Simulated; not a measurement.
# GaAs: zinc blende against rock salt under pressure

Which form of GaAs has the lower enthalpy, and does pressure change the order? Both are relaxed at the same set pressures.

Calculated with an electronic-structure code, PBEsol, PAW files of the set soft_1, cutoff 600 eV, Fermi–Dirac smearing 0.02 eV, k-mesh 9×9×9, no spin polarisation, no spin-orbit coupling.

The runs at 30 GPa are left out: their cell edges leave the smooth trend of the others, as when the structure changes.

The rock salt cell takes smearing 0.05 eV and a 14×14×14 mesh.

Near zero pressure the zinc blende cell (F-43m, 2 atoms) is a = 4.0017 Å, b = 4.0017 Å, c = 4.0017 Å, α = 60.00°, β = 60.00°, γ = 60.00°; the rock salt cell (Fm-3m, 2 atoms) is a = 3.7501 Å, b = 3.7501 Å, c = 3.7501 Å, α = 60.00°, β = 60.00°, γ = 60.00°.

| P (GPa) | V, zinc blende (Å³) | V, rock salt (Å³) | ΔE (meV) | ΔH = ΔE + PΔV (meV) |
| --- | --- | --- | --- | --- |
| −4 | 48.546 | 39.427 | 519.5 | 747.2 |
| 0 | 45.313 | 37.291 | 534.8 | 534.8 |
| 10 | 40.532 | 33.832 | 498.5 | 80.4 |
| 15 | 38.905 | 32.619 | 466.6 | −122.0 |
| 20 | 37.556 | 31.597 | 430.9 | −313.0 |

Values are for a formula unit, differences are rock salt less zinc blende, and 1 GPa Å³ = 6.2415 meV. **Question.** Give ΔH at 5 GPa, a row left out above, and the pressure at which the two forms cross, if they do.

Least squares with ΔH = h0 + h1 P + h2 P² gives h0 = 540.0 meV, h1 = −49.59 meV/GPa and h2 = 0.352 meV/GPa². Since dH/dP = V, the slope should equal ΔV: −8.023 Å³ × 6.2415 = −50.07 meV/GPa at 0 GPa. At 5 GPa the fit gives 300.8 meV. The run itself gives 297.5 meV, so the estimate misses by 3.3 meV; the fitted rows themselves lie up to 5.2 meV off the law.

ΔH passes through zero at 11.9 GPa, above which the rock salt form is lower. The two differ in coordination, where semilocal energies can be off by tenths of an eV a formula unit, and the crossing with them by several GPa. This compares two forms alone, at zero temperature, without vibrations or barriers; other forms may lie lower.

Measured cost of this study's runs, whether or not they are used above (PBEsol, GaAs, 2 atoms, cutoff 600 eV), on shared hosts:

| run | k-mesh | hardware | runs | wall time |
| --- | --- | --- | --- | --- |
| cell relaxation | 9×9×9 | 4 threads of Arm Neoverse V2 | 2 | 3.7 to 5.8 s each |
| cell relaxation and bands | 9×9×9 | 4 threads of Arm Neoverse V2 | 5 | 4.9 to 7.8 s each |
| cell relaxation | 14×14×14 | 4 threads of Intel Xeon 6975P-C (Granite Rapids) | 7 | 2.1 to 5.3 s each |
